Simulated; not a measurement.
# Scatterers in a linear Se chain, part 2 of 5

Aim: how strongly do single defects scatter electrons in this chain?

DFT LDA, plane waves, PAW; relaxation of a chain's period (the session's first sound run).

So far. Step 2 (The relaxed wire): The cell's length comes to 2.336 Å with no moment.

## 3. Bands of the perfect wire

This step: DFT LDA, plane waves, PAW; channels and complex bands of a perfect chain.

At the relaxed period the Bloch states of the perfect chain are found at each energy: those that move forward count the open channels, and those that decay describe how a disturbance dies away inside the wire itself. An energy step of 0.035 eV is under the 0.039 eV that the program asks for its thermal average at 300 K.

input.yaml

```yaml
crystal:
  lattice:
    - [7.5, 0.0, 0.0]
    - [0.0, 7.5, 0.0]
    - [0.0, 0.0, 2.335727853]
  atoms:
    - { symbol: Se, position: [0.5, 0.5, 0.0] }
kpoints:
  mp_grid: { grid: [1, 1, 35] }
scf:
  occupations: { method: fermi_dirac, width: 0.05 }
hamiltonian:
  xc: lda
output:
  transmission:
    e_range: [-2, 2]
    de: 0.035
    kmesh: [1, 1]
    reduced_basis: true
    leads: [[0, 0]]
```

Command:

```sh
$ dft run input.yaml --threads 4 --pin off --max-ram 8192MiB --backend cpu --events-out ev --progress --plain --runs-dir out
```

Numbers of over 12 decimals in the logs are rounded to 6 here.

Log:

```text
[...]
Crystal: 1 atoms, lattice volume = 131.385 Å³
Basis set: ecut = 420 eV, 2535 PW (Γ)
Bands: 12, of which v1, the nominal top of the filled ones, is band 8 counted from 1 (7 counted from 0)
Symmetry: 16 space group operations
[...]
k-points: 18 of 35
[...]
SCF iter   1: F=—  HF=-5382.420880 eV  |F-HF|=—  |Δ(HF+E_count)|=         —  Δρ=3.66e-3  dr2=2.06e-2  ethr=1.77e-3  ⟨swp⟩=5.8  Hψ=1303  notcnv=0
[...]
SCF iter   6: F=-5382.416180 eV  HF=-5382.416180 eV  |F-HF|=6.31e-10  |Δ(HF+E_count)|=  9.84e-10  Δρ=3.14e-7  dr2=1.07e-10  ethr=7.84e-12  ⟨swp⟩=1.3  Hψ=728  notcnv=0
SCF 1 converged in 6 iterations: F = -5382.416180 eV  dr2 = 1.07e-10
[...]
transmission: 3 of 18 steps passed
transmission: 6 of 18 steps passed
[...]
transmission: 18 of 18 steps passed
SCF converged after 6 iterations
Free energy (F): -5382.416180 eV
[...]
Internal energy: -5382.409806 eV  (E = F + TS)
E sigma→0 (E₀):  -5382.412993 eV
Entropy (-TS):   -0.006374 eV (-6.374 meV/atom)
Fermi energy:    -3.082373 eV
[...]
--- Band table (eV; the first three rows and the last of 18) ---
  k-point 0: bands = [... 4 lower, -51.1087, -18.1505, -6.3510, -6.3510, 0.8704, 2.6859, 3.7141, 4.1945]
  k-point 1: bands = [... 4 lower, -51.1086, -18.1290, -6.3300, -6.3300, 0.8919, 2.7082, 3.7363, 4.2163]
  k-point 2: bands = [... 4 lower, -51.1085, -18.0646, -6.2674, -6.2674, 0.9558, 2.7752, 3.8027, 4.2818]
  k-point 17: bands = [... 4 lower, -51.1033, -12.6862, -9.8156, -2.0851, -2.0851, 4.3718, 4.3718, 7.3319]
--- Transmission ---
  basis      : 497 plane waves across, 3 finite elements along
  points     : 1, standing for a mesh of 1 x 1
  filling    : by the input's occupations and mesh, since the crystals that have channels conduct as metals do. If one of these is a semiconductor, that mesh has misplaced its level
  energies   : 115 from -2.000000 to 1.990000 eV about the Fermi level, 0.035000 eV apart; the leads are filled to 0.000000 eV, and channels, transmission and decay are at -0.005000 eV
  crystal 0  : Se1, at the sites [0, 0], period 2.3357 Å: whole cells are its period
    offset         : up to 0.0000 Å between an atom of the period and one for which it stands
    filled         : 4.9 meV over the level at which it is neutral
    channels       : 3.000000e0 a spin
    conductance    : 4.1323e14 S/m² at 300 K; may be off by some 0.0 % by where its bands' edges are placed, 0.0 % from the distance to neutral
```

Wall time 8.4 s (4 threads of Arm Neoverse V1, shared host); peak memory 0.41 GiB.

This step gave:

| Item | Value |
| --- | --- |
| energy at zero smearing | -5382.4130 eV |
| channels at the energy nearest the Fermi level, one spin | 3 |
| conductance of the lead as this run defines it | 3.000 G₀ |
| band gap | 0 eV |

The open channels of the lead, one spin by energy, zero at the Fermi level:

```
energy (eV)  open channels of the lead, one spin
     -2.000                                    3
     -1.790                                    3
     -1.615                                    3
     -1.405                                    3
     -1.195                                    3
     -0.985                                    3
     -0.810                                    3
     -0.600                                    3
     -0.390                                    3
     -0.215                                    3
     -0.005                                    3
      0.205                                    3
      0.415                                    3
      0.590                                    3
      0.800                                    3
      1.010                                    3
      1.185                                    1
      1.395                                    1
      1.605                                    1
      1.815                                    1
```

The slowest values at each energy, most degenerate partners merged, listed up to 1.5 1/Å. Im kz of the slowest decaying states against energy, zero at the Fermi level:

```
energy (eV)  decay 1 (Å⁻¹)  decay 2 (Å⁻¹)  decay 3 (Å⁻¹)  decay 4 (Å⁻¹)
     -2.000           1.26           1.43              -              -
     -1.790           1.24           1.41              -              -
     -1.615           1.22           1.40           1.50              -
     -1.405           1.19           1.38           1.48              -
     -1.195           1.17           1.36           1.46           1.49
     -0.985           1.15           1.34           1.44           1.47
     -0.810           1.13           1.32           1.42           1.46
     -0.600           1.10           1.30           1.40           1.44
     -0.390           1.08           1.28           1.38           1.42
     -0.215           1.05           1.26           1.37           1.40
     -0.005           1.03           1.24           1.35           1.38
      0.205          0.999           1.21           1.32           1.36
      0.415          0.971           1.19           1.30           1.34
      0.590          0.947           1.17           1.29           1.33
      0.800          0.917           1.15           1.26           1.31
      1.010          0.886           1.12           1.24           1.29
      1.185          0.113          0.859           1.10           1.22
      1.395          0.165          0.826           1.08           1.20
      1.605          0.200          0.792           1.05           1.18
      1.815          0.227          0.756           1.02           1.15
```

By hand: the program gives 4.1323 × 10^14 S/m² over the cell's cross-section of 56.25 Å² = 5.625 × 10^-19 m², so one cell conducts 2.324 × 10^-4 S. Divided by G0 = 2e²/h = 7.748 × 10^-5 S this is 3.00 G0, a resistance of 4.30 kΩ.

At the computed energy nearest the Fermi level there are 3 channels a spin, and the thermal average gives 3.00 G₀.

## 4. Relaxation of the scattering region

This step: DFT LDA, plane waves, PAW; relaxation of a junction in a chain, ends held.

System of this step: linear Se chain, Li placed at the side, top site. The cell holds 15 atoms: 14 Se and 1 Li. Cell: a = 7.500 Å, b = 7.500 Å, c = 32.700 Å, α = 90.0°, β = 90.0°, γ = 90.0°. Regions: held atoms, 8 atoms (8 Se); free atoms, 7 atoms (6 Se and 1 Li). Vacuum lies along a and b. The structure's axis is c.

7 atoms at the defect are free to relax, while 8 stay where the perfect chain has them, so that the ends still repeat as a lead.

input.yaml

```yaml
crystal:
  lattice:
    - [7.5, 0.0, 0.0]
    - [0.0, 7.5, 0.0]
    - [0.0, 0.0, 32.7001899415]
  atoms:
    - { symbol: Se, position: [0.5, 0.5, 0.0] }
    - { symbol: Se, position: [0.5, 0.5, 0.071428571] }
    - { symbol: Se, position: [0.5, 0.5, 0.142857143] }
    - { symbol: Se, position: [0.5, 0.5, 0.214285714] }
    - { symbol: Se, position: [0.5, 0.5, 0.285714286] }
    - { symbol: Se, position: [0.5, 0.5, 0.357142857] }
    - { symbol: Se, position: [0.5, 0.5, 0.428571429] }
    - { symbol: Se, position: [0.5, 0.5, 0.5] }
    - { symbol: Se, position: [0.5, 0.5, 0.571428571] }
    - { symbol: Se, position: [0.5, 0.5, 0.642857143] }
    - { symbol: Se, position: [0.5, 0.5, 0.714285714] }
    - { symbol: Se, position: [0.5, 0.5, 0.785714286] }
    - { symbol: Se, position: [0.5, 0.5, 0.857142857] }
    - { symbol: Se, position: [0.5, 0.5, 0.928571429] }
    - { symbol: Li, position: [0.5, 0.820746667, 0.5] }
kpoints:
  mp_grid: { grid: [1, 1, 2] }
scf:
  occupations: { method: fermi_dirac, width: 0.05 }
hamiltonian:
  xc: lda
relax:
  constraints: [{ sites: [0, 1, 2, 3, 10, 11, 12, 13] }]
  f_tol: 0.03
  max_steps: 40
```

Log:

```text
Warning: crystal.symmetry: narrowed to the stabiliser of the relax constraints — unitary ops 4 → 2; lowered at sites 4, 10 (the operations that carried what is held of a site onto what its image site leaves free; the constrained walk keeps no symmetry that its constraints do not admit)
[...]
Crystal: 15 atoms, lattice volume = 1839.386 Å³
Basis set: ecut = 420 eV, 35973 PW (Γ)
Bands: 137, of which v1, the nominal top of the filled ones, is band 114 counted from 1 (113 counted from 0)
Symmetry: 2 space group operations
k-points: 2
[...]
SCF iter   1: F=—  HF=-75556.715232 eV  |F-HF|=—  |Δ(HF+E_count)|=         —  Δρ=4.87e-3  dr2=7.04e0  ethr=1.77e-3  ⟨swp⟩=6.5  Hψ=1101  notcnv=0  defer=5
[...]
SCF iter   7: F=-75556.378162 eV  HF=-75556.378172 eV  |F-HF|=1.02e-5  |Δ(HF+E_count)|=   8.26e-6  Δρ=1.58e-5  dr2=1.20e-5  ethr=9.91e-9  ⟨swp⟩=4.0  Hψ=969  notcnv=0
SCF 1 converged in 7 iterations: F = -75556.378162 eV  dr2 = 1.20e-5
[...]
relax step   1: F+E_penalty+E_count = -75556.37816229 eV  Δ(F+E_penalty+E_count) = +0.000e0 eV  max|allowed force component| = 7.651e-1 eV/Å  Δτ_max = 0.0000 Å  (7 SCF iters, dr2 threshold 2.25e-5 eV, accepted)
[...]
SCF iter   6: F=-75556.498752 eV  HF=-75556.498769 eV  |F-HF|=1.64e-5  |Δ(HF+E_count)|=   3.88e-5  Δρ=1.88e-5  dr2=1.95e-5  ethr=1.61e-8  ⟨swp⟩=3.0  Hψ=1053  notcnv=0
SCF 2 converged in 6 iterations: F = -75556.498752 eV  dr2 = 1.95e-5
[...]
relax step   2: F+E_penalty+E_count = -75556.49875224 eV  Δ(F+E_penalty+E_count) = -1.206e-1 eV  max|allowed force component| = 4.599e-1 eV/Å  Δτ_max = 0.1743 Å  (6 SCF iters, dr2 threshold 3.66e-5 eV, accepted)
[...]
SCF iter   1: F=—  HF=-75556.739554 eV  |F-HF|=—  |Δ(HF+E_count)|=         —  Δρ=2.49e-3  dr2=5.47e-1  ethr=1.67e-4  ⟨swp⟩=1.0  Hψ=957  notcnv=0  defer=14
eigensolver tolerance schedule calibrated: the retry pair's looser diagonalisation under-reported the residual by θ = 0.31 (0.24/decade); ethr = c·dr2/N_el runs at the constant in force after the calibration composes with the one it found (an armed cap, an earlier calibration), c = 1.7e-2
[...]
SCF iter   2: F=—  HF=-75556.717120 eV  |F-HF|=—  |Δ(HF+E_count)|=   2.24e-2  Δρ=9.65e-4  dr2=2.11e-2  ethr=4.09e-5  ⟨swp⟩=3.0  Hψ=395  notcnv=0  defer=14
[...]
SCF iter   6: F=-75556.712302 eV  HF=-75556.712312 eV  |F-HF|=1.03e-5  |Δ(HF+E_count)|=   2.31e-5  Δρ=1.59e-5  dr2=1.23e-5  ethr=9.87e-10  ⟨swp⟩=2.0  Hψ=993  notcnv=0
SCF 3 converged in 6 iterations: F = -75556.712302 eV  dr2 = 1.23e-5
relax step   3: F+E_penalty+E_count = -75556.71230213 eV  Δ(F+E_penalty+E_count) = -2.135e-1 eV  max|allowed force component| = 9.994e-1 eV/Å  Δτ_max = 0.1956 Å  (6 SCF iters, dr2 threshold 1.32e-5 eV, accepted)
[... from here on, the SCF cycles and remarks between the steps are left out ...]
relax step   4: F+E_penalty+E_count = -75557.07097154 eV  Δ(F+E_penalty+E_count) = -3.587e-1 eV  max|allowed force component| = 6.863e-1 eV/Å  Δτ_max = 0.1948 Å  (5 SCF iters, dr2 threshold 1.00e-4 eV, accepted)
relax step   5: F+E_penalty+E_count = -75557.30782502 eV  Δ(F+E_penalty+E_count) = -2.369e-1 eV  max|allowed force component| = 3.305e-1 eV/Å  Δτ_max = 0.1949 Å  (5 SCF iters, dr2 threshold 1.00e-4 eV, accepted)
relax step   6: F+E_penalty+E_count = -75557.36223672 eV  Δ(F+E_penalty+E_count) = -5.441e-2 eV  max|allowed force component| = 1.588e-1 eV/Å  Δτ_max = 0.1916 Å  (5 SCF iters, dr2 threshold 2.53e-5 eV, accepted)
relax step   7: F+E_penalty+E_count = -75557.37440100 eV  Δ(F+E_penalty+E_count) = -1.216e-2 eV  max|allowed force component| = 1.692e-1 eV/Å  Δτ_max = 0.1653 Å  (5 SCF iters, dr2 threshold 5.83e-6 eV, accepted)
relax step   8: F+E_penalty+E_count = -75557.38238054 eV  Δ(F+E_penalty+E_count) = -7.980e-3 eV  max|allowed force component| = 1.157e-1 eV/Å  Δτ_max = 0.1822 Å  (5 SCF iters, dr2 threshold 6.61e-6 eV, accepted)
relax step   9: F+E_penalty+E_count = -75557.39213499 eV  Δ(F+E_penalty+E_count) = -9.754e-3 eV  max|allowed force component| = 1.275e-1 eV/Å  Δτ_max = 0.1939 Å  (6 SCF iters, dr2 threshold 6.27e-6 eV, accepted)
relax step  10: F+E_penalty+E_count = -75557.40461563 eV  Δ(F+E_penalty+E_count) = -1.248e-2 eV  max|allowed force component| = 1.977e-1 eV/Å  Δτ_max = 0.1951 Å  (6 SCF iters, dr2 threshold 7.61e-6 eV, accepted)
relax step  11: F+E_penalty+E_count = -75557.41461456 eV  Δ(F+E_penalty+E_count) = -9.999e-3 eV  max|allowed force component| = 2.680e-1 eV/Å  Δτ_max = 0.1927 Å  (5 SCF iters, dr2 threshold 3.91e-5 eV, accepted)
relax step  12: F+E_penalty+E_count = -75557.42576640 eV  Δ(F+E_penalty+E_count) = -1.115e-2 eV  max|allowed force component| = 1.271e-1 eV/Å  Δτ_max = 0.1315 Å  (5 SCF iters, dr2 threshold 7.18e-5 eV, accepted)
relax step  13: F+E_penalty+E_count = -75557.43144924 eV  Δ(F+E_penalty+E_count) = -5.683e-3 eV  max|allowed force component| = 5.502e-2 eV/Å  Δτ_max = 0.0707 Å  (5 SCF iters, dr2 threshold 3.63e-6 eV, accepted)
relax step  14: F+E_penalty+E_count = -75557.44009114 eV  Δ(F+E_penalty+E_count) = -8.642e-3 eV  max|allowed force component| = 1.133e-1 eV/Å  Δτ_max = 0.1781 Å  (7 SCF iters, accepted)
relax step  15: F+E_penalty+E_count = -75557.45378263 eV  Δ(F+E_penalty+E_count) = -1.369e-2 eV  max|allowed force component| = 1.877e-1 eV/Å  Δτ_max = 0.1963 Å  (6 SCF iters, dr2 threshold 2.40e-6 eV, accepted)
relax step  16: F+E_penalty+E_count = -75557.48854330 eV  Δ(F+E_penalty+E_count) = -3.476e-2 eV  max|allowed force component| = 1.654e-1 eV/Å  Δτ_max = 0.1922 Å  (5 SCF iters, dr2 threshold 3.52e-5 eV, accepted)
relax step  17: F+E_penalty+E_count = -75557.54019999 eV  Δ(F+E_penalty+E_count) = -5.166e-2 eV  max|allowed force component| = 1.455e-1 eV/Å  Δτ_max = 0.1947 Å  (5 SCF iters, dr2 threshold 2.12e-5 eV, accepted)
relax step  18: F+E_penalty+E_count = -75557.58590415 eV  Δ(F+E_penalty+E_count) = -4.570e-2 eV  max|allowed force component| = 1.301e-1 eV/Å  Δτ_max = 0.1951 Å  (5 SCF iters, dr2 threshold 1.64e-5 eV, accepted)
relax step  19: F+E_penalty+E_count = -75557.61278311 eV  Δ(F+E_penalty+E_count) = -2.688e-2 eV  max|allowed force component| = 2.445e-1 eV/Å  Δτ_max = 0.1910 Å  (5 SCF iters, dr2 threshold 1.31e-5 eV, accepted)
relax step  20: F+E_penalty+E_count = -75557.63767429 eV  Δ(F+E_penalty+E_count) = -2.489e-2 eV  max|allowed force component| = 1.070e-1 eV/Å  Δτ_max = 0.2000 Å  (5 SCF iters, dr2 threshold 4.78e-5 eV, accepted)
relax step  21: F+E_penalty+E_count = -75557.61893669 eV  Δ(F+E_penalty+E_count) = +1.874e-2 eV  max|allowed force component| = 3.808e-1 eV/Å  Δτ_max = 0.1253 Å  (6 SCF iters, dr2 threshold 2.19e-6 eV, rejected (line search))
relax step  22: F+E_penalty+E_count = -75557.64274176 eV  Δ(F+E_penalty+E_count) = -5.067e-3 eV  max|allowed force component| = 6.495e-2 eV/Å  Δτ_max = 0.0607 Å  (7 SCF iters, accepted)
relax step  23: F+E_penalty+E_count = -75557.64579381 eV  Δ(F+E_penalty+E_count) = -3.052e-3 eV  max|allowed force component| = 4.488e-2 eV/Å  Δτ_max = 0.1000 Å  (7 SCF iters, accepted)
relax step  24: F+E_penalty+E_count = -75557.65031803 eV  Δ(F+E_penalty+E_count) = -4.524e-3 eV  max|allowed force component| = 4.545e-2 eV/Å  Δτ_max = 0.1459 Å  (7 SCF iters, accepted)
relax step  25: F+E_penalty+E_count = -75557.65432992 eV  Δ(F+E_penalty+E_count) = -4.012e-3 eV  max|allowed force component| = 1.534e-2 eV/Å  Δτ_max = 0.1958 Å  (7 SCF iters, dr2 threshold 9.86e-7 eV, accepted)
relax step  26: F+E_penalty+E_count = -75557.65432996 eV  Δ(F+E_penalty+E_count) = -4.229e-8 eV  max|allowed force component| = 1.531e-2 eV/Å  Δτ_max = 0.0000 Å  (2 SCF iters, accepted)
relax step  27: F+E_penalty+E_count = -75557.65664389 eV  Δ(F+E_penalty+E_count) = -2.314e-3 eV  max|allowed force component| = 2.200e-2 eV/Å  Δτ_max = 0.1962 Å  (8 SCF iters, accepted)
relax step  28: F+E_penalty+E_count = -75557.65782165 eV  Δ(F+E_penalty+E_count) = -1.178e-3 eV  max|allowed force component| = 2.940e-2 eV/Å  Δτ_max = 0.1956 Å  (8 SCF iters, accepted)
relax step  29: F+E_penalty+E_count = -75557.65848900 eV  Δ(F+E_penalty+E_count) = -6.673e-4 eV  max|allowed force component| = 4.568e-2 eV/Å  Δτ_max = 0.1950 Å  (8 SCF iters, accepted)
relax step  30: F+E_penalty+E_count = -75557.65868668 eV  Δ(F+E_penalty+E_count) = -1.977e-4 eV  max|allowed force component| = 9.181e-2 eV/Å  Δτ_max = 0.1931 Å  (7 SCF iters, dr2 threshold 2.09e-6 eV, accepted)
relax step  31: F+E_penalty+E_count = -75557.66231382 eV  Δ(F+E_penalty+E_count) = -3.627e-3 eV  max|allowed force component| = 7.719e-2 eV/Å  Δτ_max = 0.1905 Å  (6 SCF iters, dr2 threshold 8.43e-6 eV, accepted)
relax step  32: F+E_penalty+E_count = -75557.67111070 eV  Δ(F+E_penalty+E_count) = -8.797e-3 eV  max|allowed force component| = 1.013e-1 eV/Å  Δτ_max = 0.1953 Å  (8 SCF iters, dr2 threshold 4.21e-6 eV, accepted)
relax step  33: F+E_penalty+E_count = -75557.68609705 eV  Δ(F+E_penalty+E_count) = -1.499e-2 eV  max|allowed force component| = 1.042e-1 eV/Å  Δτ_max = 0.1928 Å  (7 SCF iters, dr2 threshold 7.25e-6 eV, accepted)
relax step  34: F+E_penalty+E_count = -75557.70564301 eV  Δ(F+E_penalty+E_count) = -1.955e-2 eV  max|allowed force component| = 1.041e-1 eV/Å  Δτ_max = 0.1950 Å  (7 SCF iters, dr2 threshold 1.08e-5 eV, accepted)
relax step  35: F+E_penalty+E_count = -75557.72278067 eV  Δ(F+E_penalty+E_count) = -1.714e-2 eV  max|allowed force component| = 1.621e-1 eV/Å  Δτ_max = 0.1953 Å  (7 SCF iters, dr2 threshold 1.08e-5 eV, accepted)
relax step  36: F+E_penalty+E_count = -75557.73776526 eV  Δ(F+E_penalty+E_count) = -1.498e-2 eV  max|allowed force component| = 2.301e-1 eV/Å  Δτ_max = 0.1930 Å  (7 SCF iters, dr2 threshold 2.63e-5 eV, accepted)
relax step  37: F+E_penalty+E_count = -75557.75430901 eV  Δ(F+E_penalty+E_count) = -1.654e-2 eV  max|allowed force component| = 1.630e-1 eV/Å  Δτ_max = 0.1956 Å  (6 SCF iters, dr2 threshold 5.30e-5 eV, accepted)
relax step  38: F+E_penalty+E_count = -75557.76101416 eV  Δ(F+E_penalty+E_count) = -6.705e-3 eV  max|allowed force component| = 6.499e-2 eV/Å  Δτ_max = 0.0959 Å  (6 SCF iters, dr2 threshold 1.33e-5 eV, accepted)
relax step  39: F+E_penalty+E_count = -75557.75763577 eV  Δ(F+E_penalty+E_count) = +3.378e-3 eV  max|allowed force component| = 1.120e-1 eV/Å  Δτ_max = 0.1735 Å  (9 SCF iters, rejected (line search))
SCF iter   1: F=—  HF=-75557.767401 eV  |F-HF|=—  |Δ(HF+E_count)|=         —  Δρ=9.30e-4  dr2=1.51e-2  ethr=6.04e-5  ⟨swp⟩=4.0  Hψ=519  notcnv=0  defer=25
[...]
SCF iter   8: F=-75557.762661 eV  HF=-75557.762661 eV  |F-HF|=6.97e-8  |Δ(HF+E_count)|=   7.11e-8  Δρ=1.17e-6  dr2=8.37e-8  ethr=4.41e-11  ⟨swp⟩=4.0  Hψ=936  notcnv=0
SCF 40 converged in 8 iterations: F = -75557.762661 eV  dr2 = 8.37e-8
relax step  40: F+E_penalty+E_count = -75557.76266118 eV  Δ(F+E_penalty+E_count) = -1.647e-3 eV  max|allowed force component| = 2.923e-2 eV/Å  Δτ_max = 0.0845 Å  (8 SCF iters, accepted)
SCF converged after 8 iterations
Free energy (F): -75557.762661 eV
[...]
Internal energy: -75557.638303 eV  (E = F + TS)
E sigma→0 (E₀):  -75557.700482 eV
Entropy (-TS):   -0.124358 eV (-8.291 meV/atom)
Fermi energy:    -2.719058 eV
[...]
--- Forces (eV/Å), atoms counted from 1 ---
  atom   1  Se     0.00000000     0.04965491    -0.76906948
  atom   2  Se     0.00000000     0.07537268     0.90892568
  atom   3  Se     0.00000000    -0.04737634    -1.23562683
  atom   4  Se     0.00000000    -0.01631392     1.17282096
  atom   5  Se     0.00000000     0.00653455    -0.02922526
  atom   6  Se     0.00000000    -0.00203608     0.00578348
  atom   7  Se     0.00000000    -0.00314022     0.00727684
  atom   8  Se     0.00000000     0.00109455    -0.01012332
  atom   9  Se     0.00000000     0.00523521     0.00205419
  atom  10  Se     0.00000000    -0.00006128    -0.00876743
  atom  11  Se     0.00000000     0.11653013    -1.19926046
  atom  12  Se     0.00000000    -0.13119123     1.23896843
  atom  13  Se     0.00000000     0.09385379    -0.85930585
  atom  14  Se     0.00000000    -0.14681460     0.77428468
  atom  15  Li     0.00000000    -0.00133421     0.00122202
  max |Σ_I F_I| component: 4.24e-5 eV/Å
--- Relaxed structure (40 steps of the walk, 38 accepted, 0 SCFs on fresh bases) ---
  F+E_penalty+E_count = -75557.76266118 eV   max|allowed force component| = 2.923e-2 eV/Å
  atoms:
    - { symbol: Se, position: [0.5, 0.5, 0.0] }
    - { symbol: Se, position: [0.5, 0.5, 0.071428571] }
    - { symbol: Se, position: [0.5, 0.5, 0.142857143] }
    - { symbol: Se, position: [0.5, 0.5, 0.214286] }
    - { symbol: Se, position: [0.5, 0.572960, 0.284836] }
    - { symbol: Se, position: [0.5, 0.314239, 0.326497] }
    - { symbol: Se, position: [0.5, 0.332594, 0.395640] }
    - { symbol: Se, position: [0.5, 0.331596, 0.539306] }
    - { symbol: Se, position: [0.5, 0.535385, 0.590919] }
    - { symbol: Se, position: [0.5, 0.354922, 0.650896] }
    - { symbol: Se, position: [0.5, 0.5, 0.714285714] }
    - { symbol: Se, position: [0.5, 0.5, 0.785714] }
    - { symbol: Se, position: [0.5, 0.5, 0.857143] }
    - { symbol: Se, position: [0.5, 0.5, 0.928571] }
    - { symbol: Li, position: [0.5, 0.461076, 0.467924] }
```

Wall time 6.4 min (4 threads); peak memory 2.4 GiB; 15 min of CPU time.

[end of part 2 of 5]

[Logs are printed without paths, hosts, clocks, repeated set-up lines and the standing remarks that a program may print on its own settings, such as how far it seeks lower states.]

[Hosts, paths, dates, database ids (printed as entryN), source tags and the programs' standing remarks are cut or masked in the printed files.]
